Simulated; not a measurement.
**Stack of Al2O2 under honeycomb AsN, shifted by a third of the diagonal in a perpendicular field**

What dipole does a perpendicular field induce in the stack of Al2O2 under honeycomb AsN, shifted by a third of the diagonal? A positive field points along +c.

Main program and level: unnamed code; plane-wave DFT, PBE-D3(BJ), built-in PAW, in the first sound run; inputs show where later runs differ.

## Step 1: Set-up

The cell holds 6 atoms: 2 O, 2 Al, 1 N and 1 As. Its edges and angles: a = 2.972 Å, b = 2.972 Å, c = 47.191 Å, α = 90.0°, β = 90.0°, γ = 120.0°. Regions: layer 1: Al2O2, 4 atoms (2 O and 2 Al); layer 2: honeycomb AsN, 2 atoms (1 N and 1 As). Vacuum lies along c.

## Step 2: Relaxing the slab

The starting cell is a guess, so the in-plane lattice and the atoms are relaxed first, with the slab cut off from its images along the normal.

input.yaml

```yaml
crystal:
  lattice:
    - [2.972, 0.0, 0.0]
    - [-1.486, 2.5738275, 0.0]
    - [0.0, 0.0, 47.1911426367]
  atoms:
    - { symbol: O, position: [0.3333333333, 0.6666666667, 0.414272656] }
    - { symbol: Al, position: [0.0, 0.0, 0.4317668566] }
    - { symbol: Al, position: [0.0, 0.0, 0.4830476663] }
    - { symbol: O, position: [0.3333333333, 0.6666666667, 0.5005418669] }
    - { symbol: "N", position: [0.0, 0.0, 0.5651726393] }
    - { symbol: As, position: [0.6666666667, 0.3333333333, 0.585727344] }
  periodic: [true, true, false]
kpoints:
  mp_grid: { grid: [12, 12, 1] }
hamiltonian:
  xc: pbe
  dispersion: d3bj
scf:
  occupations: { method: fermi_dirac, width: 0.05 }
  convergence: { dr2_threshold: 1.0e-09 }
relax:
  f_tol: 0.004
  max_steps: 90
  cell: {}
output:
  write_potential: true
  write_density: true
  volumetric_format: npy
```

On the command line:

```console
$ dft run input.yaml --threads 4 --pin off --max-ram 6144MiB --backend cpu --events-out ev --progress --plain --runs-dir out
```

Numbers of over 12 decimals in the logs are rounded to 6 here.

The log of the run:

```text
Warning: relax.cell: scf.convergence.dr2_threshold = 1e-9 eV is looser than the 1.83323970516e-10 eV advised for a relaxation that steers and ends on the stress (1e-10 eV for each atom of the cell: 6, times the square of relax.cell.stress_2d_tol = 0.05 N/m over 18.1 Å (the atoms' height at the walk's start and 5 Å past either face), 2.764e-2 GPa, over a crystal's default 0.05). What an SCF threshold leaves in a stress goes as its square root, and in the free energy as the threshold itself, and one threshold admits the most on a small cell: [figures from the program's tests cut] Set scf.convergence.dr2_threshold to 1.83323970516e-10 eV or tighter. [rest of the remark cut]
Engine: dft, aarch64-unknown-linux-gnu
Pseudopotentials: kind: paw
Pseudopotential: O, paw, valence charge 6, recommended cutoff 420 eV (normal), O.paw
Pseudopotential: Al, paw, valence charge 3, recommended cutoff 420 eV (normal), Al.paw
Pseudopotential: N, paw, valence charge 5, recommended cutoff 420 eV (normal), N.paw
Pseudopotential: As, paw, valence charge 15, recommended cutoff 420 eV (normal), As.paw
Functional definition: PBE
  parameter kappa = 0.804
  parameter beta = 0.066725
  exchange = pbe_x(kappa = kappa, mu = beta*pi^2/3)
  correlation = pbe_c(beta = beta)
Crystal: 6 atoms, lattice volume = 360.985 Å³
Basis set: ecut = 420 eV, 6877 PW (Γ), exchange–correlation on 40×40×640 points (8 copies of the dense FFT grid, shifted against one another)
Bands: 25, of which v1, the nominal top of the filled ones, is band 19 counted from 1 (18 counted from 0)
Symmetry: 6 space group operations
Space group: P3m1 (ITA 156), of the structure as read, at distance tolerance 7.1e-5 Å
k-points: 19 of 144 (time reversal used)
Non-local potential: O, projectors of the file, l = 0: 2, l = 1: 2, l = 2: 1
Non-local potential: Al, projectors of the file, l = 0: 2, l = 1: 2, l = 2: 1
Non-local potential: N, projectors of the file, l = 0: 2, l = 1: 2, l = 2: 1
Non-local potential: As, projectors of the file, l = 0: 2, l = 1: 2, l = 2: 3, l = 3: 1
PAW form: soft (Blöchl's): semilocal exchange-correlation on the pseudo side does not see the compensation charge
PAW one-centre angular grid: O, 110 points (default); XC on 64 Gauss nodes
PAW one-centre angular grid: Al, 110 points (default); XC on 64 Gauss nodes
PAW one-centre angular grid: N, 110 points (default); XC on 64 Gauss nodes
PAW one-centre angular grid: As, 590 points (default); XC on 64 Gauss nodes
Initial density: superposition of atomic densities (neutral atoms: chi_scale 0, normalization atom), corrected by the library's trained network
Initial wavefunctions: pseudopotential atomic-orbital guess
Functional: x = pbe(κ = 0.804, μ = 0.219515), c = pbe(β = 0.066725)
SCF iter   1: F=—  HF=-7453.277910 eV  |F-HF|=—  |Δ(HF+E_count)|=         —  Δρ=3.00e-3  dr2=7.93e-2  ethr=1.77e-3  ⟨swp⟩=14.1  Hψ=3915  notcnv=0
preconditioner: auto → Resta (q_TF=auto, 1.875 Å⁻¹)  ε∞=1.8  [insulator: Δε(μ)=1.096 eV  Ē_g=11.859 eV  σ=0.050 eV  W_gap=1.00  n_scr=28 (ndim 8)  ℏωp=10.3 eV  f_vac=0.748  D(μ)=0.00/eV (n_scr^D=0)  ε∞_Penn≈1.8  vacuum switching on, ρ_ref=1.0e-2 e/Å³]
SCF iter   2: F=—  HF=-7453.266771 eV  |F-HF|=—  |Δ(HF+E_count)|=   1.11e-2  Δρ=2.36e-3  dr2=3.83e-2  ethr=2.09e-4  ⟨swp⟩=4.3  Hψ=1178  notcnv=0  defer=27
SCF iter   3: F=—  HF=-7453.262255 eV  |F-HF|=—  |Δ(HF+E_count)|=   4.52e-3  Δρ=1.13e-3  dr2=1.11e-2  ethr=1.01e-4  ⟨swp⟩=3.1  Hψ=808  notcnv=0  defer=27
SCF iter   4: F=—  HF=-7453.261534 eV  |F-HF|=—  |Δ(HF+E_count)|=   7.21e-4  Δρ=6.91e-4  dr2=2.27e-3  ethr=2.92e-5  ⟨swp⟩=2.3  Hψ=725  notcnv=0  defer=27
SCF iter   5: F=—  HF=-7453.261374 eV  |F-HF|=—  |Δ(HF+E_count)|=   1.60e-4  Δρ=1.93e-4  dr2=2.09e-4  ethr=5.97e-6  ⟨swp⟩=3.2  Hψ=1034  notcnv=0  defer=21
SCF iter   6: F=—  HF=-7453.261410 eV  |F-HF|=—  |Δ(HF+E_count)|=   3.58e-5  Δρ=1.06e-4  dr2=8.22e-5  ethr=5.50e-7  ⟨swp⟩=3.2  Hψ=879  notcnv=0  defer=21
SCF iter   7: F=—  HF=-7453.261338 eV  |F-HF|=—  |Δ(HF+E_count)|=   7.18e-5  Δρ=4.03e-5  dr2=5.10e-6  ethr=2.16e-7  ⟨swp⟩=2.8  Hψ=700  notcnv=0  defer=21
SCF iter   8: F=—  HF=-7453.261340 eV  |F-HF|=—  |Δ(HF+E_count)|=   2.18e-6  Δρ=1.43e-5  dr2=5.57e-7  ethr=1.34e-8  ⟨swp⟩=3.2  Hψ=913  notcnv=0  defer=21
SCF iter   9: F=—  HF=-7453.261377 eV  |F-HF|=—  |Δ(HF+E_count)|=   3.69e-5  Δρ=2.28e-6  dr2=1.36e-8  ethr=1.46e-9  ⟨swp⟩=3.0  Hψ=968  notcnv=0  defer=22
SCF iter  10: F=—  HF=-7453.261377 eV  |F-HF|=—  |Δ(HF+E_count)|=   3.74e-8  Δρ=8.37e-7  dr2=2.13e-9  ethr=3.58e-11  ⟨swp⟩=3.2  Hψ=1019  notcnv=0  defer=22
SCF iter  11: F=-7453.261377 eV  HF=-7453.261377 eV  |F-HF|=7.28e-11  |Δ(HF+E_count)|=  8.49e-10  Δρ=3.13e-7  dr2=2.33e-10  ethr=2.63e-12  ⟨swp⟩=11.4  Hψ=3569  notcnv=0
SCF 1 converged in 11 iterations: F = -7453.261377 eV  dr2 = 2.33e-10
  greatest PAW one-centre occupation: 0.999 electrons in one spin orbital (limit 2), on the As atom at site 5 (counted from 0), in its partial waves of l = 2
relax step   1: F+E_penalty+E_count = -7453.26137722 eV  Δ(F+E_penalty+E_count) = +0.000e0 eV  max|allowed force component| = 3.771e0 eV/Å  Δτ_max = 0.0000 Å  P = -7.643 N/m  Ω = 360.985 Å³  fix = [c, alpha, beta]  reactions: c -0.000 N/m  (11 SCF iters, accepted)
Crystal: 6 atoms, lattice volume = 368.624 Å³
Basis set: ecut = 420 eV, 6985 PW (Γ), exchange–correlation on 40×40×640 points (8 copies of the dense FFT grid, shifted against one another)
Initial density: handed on by an earlier stage of this run
Initial wavefunctions: those handed on with the density
iter 1 solved again at ethr=8.41e-4 eV; its pass at ethr=3.10e-3 eV (dr2=3.20e-1 eV) is discarded
SCF iter   1: F=—  HF=-7453.767419 eV  |F-HF|=—  |Δ(HF+E_count)|=         —  Δρ=1.13e-2  dr2=3.19e-1  ethr=8.41e-4  ⟨swp⟩=1.9  Hψ=3946  notcnv=0
preconditioner: auto → Resta (q_TF=auto, 1.868 Å⁻¹)  ε∞=1.7  [insulator: Δε(μ)=0.874 eV  Ē_g=11.942 eV  σ=0.050 eV  W_gap=1.00  n_scr=28 (ndim 8)  ℏωp=10.2 eV  f_vac=0.755  D(μ)=0.00/eV (n_scr^D=0)  ε∞_Penn≈1.7  vacuum switching on, ρ_ref=1.0e-2 e/Å³]
SCF iter   2: F=—  HF=-7453.709189 eV  |F-HF|=—  |Δ(HF+E_count)|=   5.82e-2  Δρ=6.23e-3  dr2=1.22e-1  ethr=8.40e-4  ⟨swp⟩=3.6  Hψ=1056  notcnv=0  defer=2
preconditioner: auto → LDOS  [insulator: Δε(μ)=0.277 eV  Ē_g=11.940 eV  σ=0.050 eV  W_gap=0.87  n_scr=28 (ndim 8)  ℏωp=10.2 eV  f_vac=0.754  D(μ)=0.09/eV (n_scr^D=2)  ε∞_Penn≈1.7  β→1.0]
SCF iter   3: F=—  HF=-7453.740901 eV  |F-HF|=—  |Δ(HF+E_count)|=   3.17e-2  Δρ=5.41e-3  dr2=2.81e-1  ethr=3.21e-4  ⟨swp⟩=3.9  Hψ=1136  notcnv=0  defer=19  recentre
[...]
relax step   4: F+E_penalty+E_count = -7453.82443452 eV  Δ(F+E_penalty+E_count) = -5.245e-3 eV  max|allowed force component| = 1.005e-1 eV/Å  Δτ_max = 0.0687 Å  P = -0.160 N/m  Ω = 357.459 Å³  energy of the carried Pulay correction = +2.147e-3 eV  fix = [c, alpha, beta]  reactions: c -0.000 N/m  (10 SCF iters, accepted)
[...]
relax step   5: F+E_penalty+E_count = -7453.82576917 eV  Δ(F+E_penalty+E_count) = -1.335e-3 eV  max|allowed force component| = 2.452e-2 eV/Å  Δτ_max = 0.0517 Å  P = +0.063 N/m  Ω = 357.196 Å³  energy of the carried Pulay correction = +2.308e-3 eV  fix = [c, alpha, beta]  reactions: c +0.000 N/m  (10 SCF iters, accepted)
[...]
relax step   6: F+E_penalty+E_count = -7453.82577561 eV  Δ(F+E_penalty+E_count) = -6.438e-6 eV  max|allowed force component| = 4.179e-3 eV/Å  Δτ_max = 0.0087 Å  P = -0.043 N/m  Ω = 357.280 Å³  energy of the carried Pulay correction = +2.256e-3 eV  fix = [c, alpha, beta]  reactions: c -0.000 N/m  (9 SCF iters, accepted)
[...]
relax step   7: F+E_penalty+E_count = -7453.82581972 eV  Δ(F+E_penalty+E_count) = -4.411e-5 eV  max|allowed force component| = 9.054e-4 eV/Å  Δτ_max = 0.0009 Å  P = -0.012 N/m  Ω = 357.214 Å³  energy of the carried Pulay correction = +2.296e-3 eV  fix = [c, alpha, beta]  reactions: c -0.000 N/m  (7 SCF iters, accepted)
[...]
relax step   8: F+E_penalty+E_count = -7453.82383745 eV  Δ(F+E_penalty+E_count) = +1.982e-3 eV  max|allowed force component| = 9.403e-4 eV/Å  Δτ_max = 0.0000 Å  P = -0.091 N/m  Ω = 357.214 Å³  fix = [c, alpha, beta]  reactions: c -0.000 N/m  stress off target by 9.13e-2 N/m on what of the cell is left free  SCF on the basis re-selected at this cell (its energy is not comparable with the rows above)  (6 SCF iters)
[...]
relax step   9: F+E_penalty+E_count = -7453.82394724 eV  Δ(F+E_penalty+E_count) = -1.098e-4 eV  max|allowed force component| = 5.178e-4 eV/Å  Δτ_max = 0.0007 Å  P = -0.003 N/m  Ω = 357.044 Å³  energy of the carried Pulay correction = +9.915e-5 eV  fix = [c, alpha, beta]  reactions: c -0.000 N/m  (6 SCF iters, accepted)
iter 1 solved again at ethr=2.42e-7 eV; its pass at ethr=3.10e-3 eV (dr2=9.18e-5 eV) is discarded
SCF iter   1: F=—  HF=-7453.823669 eV  |F-HF|=—  |Δ(HF+E_count)|=         —  Δρ=2.67e-6  dr2=3.66e-8  ethr=2.42e-7  ⟨swp⟩=5.3  Hψ=5806  notcnv=0
eigensolver tolerance schedule: the retry pair's looser diagonalisation over-reported the residual by 2511.21 of it (diagonalisation noise at 0.24 of the residual, at the tolerance the schedule requests for it); recorded, not acted on — ethr = c·dr2/N_el stays at c = 1.0e-1
preconditioner: auto → LDOS  [insulator: Δε(μ)=0.252 eV  Ē_g=12.312 eV  σ=0.050 eV  W_gap=0.63  n_scr=28 (ndim 8)  ℏωp=10.4 eV  f_vac=0.759  D(μ)=0.48/eV (n_scr^D=6)  ε∞_Penn≈1.7  β→1.0]
SCF iter   2: F=—  HF=-7453.823839 eV  |F-HF|=—  |Δ(HF+E_count)|=   1.70e-4  Δρ=3.85e-6  dr2=8.58e-8  ethr=9.62e-11  ⟨swp⟩=5.2  Hψ=1579  notcnv=0
SCF iter   3: F=—  HF=-7453.823839 eV  |F-HF|=—  |Δ(HF+E_count)|=   1.30e-8  Δρ=1.47e-6  dr2=1.46e-8  ethr=9.62e-11  ⟨swp⟩=2.5  Hψ=789  notcnv=0
SCF iter   4: F=—  HF=-7453.823839 eV  |F-HF|=—  |Δ(HF+E_count)|=  2.63e-10  Δρ=1.06e-6  dr2=7.51e-9  ethr=3.85e-11  ⟨swp⟩=3.1  Hψ=803  notcnv=0
SCF iter   5: F=—  HF=-7453.823839 eV  |F-HF|=—  |Δ(HF+E_count)|=  4.60e-10  Δρ=5.08e-7  dr2=2.03e-9  ethr=1.98e-11  ⟨swp⟩=1.9  Hψ=597  notcnv=0
SCF iter   6: F=-7453.823839 eV  HF=-7453.823839 eV  |F-HF|=5.73e-11  |Δ(HF+E_count)|=  9.73e-11  Δρ=1.65e-7  dr2=1.45e-10  ethr=2.63e-12  ⟨swp⟩=16.7  Hψ=3877  notcnv=0
SCF 10 converged in 6 iterations: F = -7453.823839 eV  dr2 = 1.45e-10
relax step  10: F+E_penalty+E_count = -7453.82383863 eV  Δ(F+E_penalty+E_count) = +1.086e-4 eV  max|allowed force component| = 5.217e-4 eV/Å  Δτ_max = 0.0000 Å  P = -0.005 N/m  Ω = 357.044 Å³  fix = [c, alpha, beta]  reactions: c -0.000 N/m  stress off target by 4.70e-3 N/m on what of the cell is left free  SCF on the basis re-selected at this cell (its energy is not comparable with the rows above)  (6 SCF iters)
basis re-selected at this cell: Δ(F+E_penalty+E_count) = +1.086e-4 eV, ΔP = -0.001 N/m vs the last step (what re-selecting the basis moved, of the pressure what is left beyond the Pulay correction that the steps carried, after the strain that the cell walked since its last selection, with what the two solves' SCF thresholds leave and, on support functions, any second-order correction that the steps lacked; it is no m [...]
WARN: The output density's exchange-correlation potential varies sharply where the density is thin. Do not read a vacuum level from v_tot or v_xc, or from such a field of the output density. On a cell that repeats whose density bears no net charge and no dipole along the vacuum's axis use v_es (v_loc + v_h of the components); under efield.dipole_correction with no amplitude use v_es + v_field, which holds any externa [...]
SCF converged after 6 iterations
Free energy (F): -7453.823839 eV
Harris-Foulkes:  -7453.823839 eV  (|F-HF|=5.73e-11)
Internal energy: -7453.819768 eV  (E = F + TS)
E sigma→0 (E₀):  -7453.821803 eV
Entropy (-TS):   -0.004071 eV (-0.678 meV/atom)
Fermi energy:    -4.406814 eV
--- Per-component energies (eV) ---
  E_band       = -780.073728
  E_kinetic    = 634.815323
  E_local      = -148902.477887  (includes V_loc(G=0)·N_el)
  E_nonlocal   = -507.000748
  E_hartree    = 74132.741959
  E_xc         = -367.380160
  E_vxc        = -403.109710  (∫ρ·V_xc dr)
  E_paw        = -3214.732459  (= ΣΔE_a)
  E_vpaw       = 132.211663  (= ΣTr[D̂ρ^β])
  E_aug_tail   = 0.005100  (compensation charges beyond the density's cutoff)
  E_ewald      = 70771.277435
  E_disp       = -1.068330  (pairwise vdW)
  E_smearing   = -0.004071  (= −TS)
  E_closure    = 0.000000  (closes the sum)
  Σ components = -7453.823839   (vs F -7453.823839, Δ=0.00e0)
--- Forces (eV/Å), atoms counted from 1 ---
  atom   1  O      0.00000000     0.00000000     0.00013593
  atom   2  Al     0.00000000    -0.00000000    -0.00052166
  atom   3  Al     0.00000000    -0.00000000     0.00023106
  atom   4  O      0.00000000     0.00000000     0.00004698
  atom   5  N      0.00000000     0.00000000    -0.00001304
  atom   6  As     0.00000000     0.00000000     0.00012107
  max |Σ_I F_I| component: 3.37e-7 eV/Å
--- 2D stress c σ (N/m, compression-positive) ---
       -0.004703      -0.000000      -0.000000
        0.000000      -0.004703      -0.000000
       -0.000000      -0.000000      -0.000000
  P = ½ c Tr σ = -0.0047 N/m
--- Band table (eV; the first three rows and the last of 19) ---
  k-point 0: bands = [... 15 lower, -7.8675, -7.8675, -7.1906, -6.2236, -3.6548, -2.3942, -0.9229, -0.3341, ... 2 higher]
  k-point 1: bands = [... 15 lower, -8.5983, -8.0286, -6.9859, -6.1511, -3.1411, -2.0764, -0.7624, -0.3348, ... 2 higher]
  k-point 2: bands = [... 15 lower, -9.0422, -8.4303, -6.6764, -6.0100, -2.5572, -1.3597, -1.1084, -0.1636, ... 2 higher]
  k-point 18: bands = [... 15 lower, -8.7996, -8.4701, -7.6607, -4.3132, -3.6027, -2.8241, -1.0942, 0.1436, ... 2 higher]
  the weakly bound empty levels are not read free of the cell's end (no_gap_told)
--- Relaxed structure (8 steps of the walk, 8 accepted, 2 SCFs on fresh bases) ---
  F+E_penalty+E_count = -7453.82383863 eV   max|allowed force component| = 5.217e-4 eV/Å   (the final SCF, on the basis selected at the relaxed cell)
  cell:  # Å, volume = 357.0438 Å³
    - [2.955733, -1.2040092988171414e-18, 0]
    - [-1.477866, 2.559740, 0]
    - [0, 0, 47.1911426367]
  atoms:
    - { symbol: O, position: [0.333333, 0.666667, 0.419162] }
    - { symbol: Al, position: [-1.0586027248461358e-17, -1.8503717079240083e-17, 0.433256] }
    - { symbol: Al, position: [-5.611266305585089e-18, -1.8503717079240095e-17, 0.488769] }
    - { symbol: O, position: [0.333333, 0.666667, 0.502223] }
    - { symbol: N, position: [-2.021158543666756e-17, -1.8503717079240022e-17, 0.558471] }
    - { symbol: As, position: [0.666667, 0.333333, 0.578648] }
```

Wall time 53 s (4 threads of Arm Neoverse V1, shared host); peak memory 0.72 GiB.

Step by step:

```
step  energy less that of the first step (eV)  largest force component (eV/Å)  volume (Å³)
   1                                   0.0000                          3.7709       360.98
   2                                  -0.4391                          1.0014       368.62
   3                                  -0.5578                          0.2548       359.04
   4                                  -0.5631                          0.1005       357.46
   5                                  -0.5644                          0.0245       357.20
   6                                  -0.5644                          0.0042       357.28
   7                                  -0.5644                          0.0009       357.21
  8*                                  -0.5625                          0.0009       357.21
   9                                  -0.5626                          0.0005       357.04
 10*                                  -0.5625                          0.0005       357.04
```

Relaxation steps marked * repeat the geometry before them on a plane-wave basis chosen anew for their cell, so energy and pressure can jump there.

The run keeps the 6 symmetry operations that it works with, so distortions that break them were not tested.

| cell as run | before | after | change |
| --- | --- | --- | --- |
| a (Å) | 2.972 | 2.956 | -0.5 % |
| b (Å) | 2.972 | 2.956 | -0.5 % |

The atoms that moved most (Å, along periodic axes as changes of fractional coordinates times the final cell, across vacuum about the mean position):

| atom | dx | dy | dz | length |
| --- | --- | --- | --- | --- |
| As6 | 0.000 | 0.000 | -0.334 | 0.334 |
| N5 | 0.000 | 0.000 | -0.316 | 0.316 |
| Al3 | 0.000 | 0.000 | 0.270 | 0.270 |
| O1 | 0.000 | 0.000 | 0.231 | 0.231 |
| O4 | 0.000 | 0.000 | 0.079 | 0.079 |
| Al2 | 0.000 | 0.000 | 0.070 | 0.070 |

The relaxed structure:

```xyz
6
Lattice="2.9557 0.0000 0.0000 -1.4779 2.5597 0.0000 0.0000 0.0000 47.1911" Properties=species:S:1:pos:R:3
O     0.0000    1.7065   19.7807
Al    0.0000    0.0000   20.4458
Al    0.0000    0.0000   23.0656
O     0.0000    1.7065   23.7005
N     0.0000    0.0000   26.3549
As    1.4779    0.8532   27.3070
```

This step gave:

```yaml
energy_at_zero_smearing: -7453.8218 eV
```

The lattice constant a goes from 2.972 to 2.956 Å.

(Part 1 of 4 ends here.)

[Logs are printed without paths, hosts, clocks, repeated set-up lines and the standing remarks that a program may print on its own settings, such as how far it seeks lower states.]

[Hosts, paths, dates, database ids (printed as entryN), source tags and the programs' standing remarks are cut or masked in the printed files.]

[Maps of the electrostatic potential energy from the program leave out the sawtooth potential of an applied field or a dipole correction, so their vacuum need not be flat; planar profiles and work functions include it.]
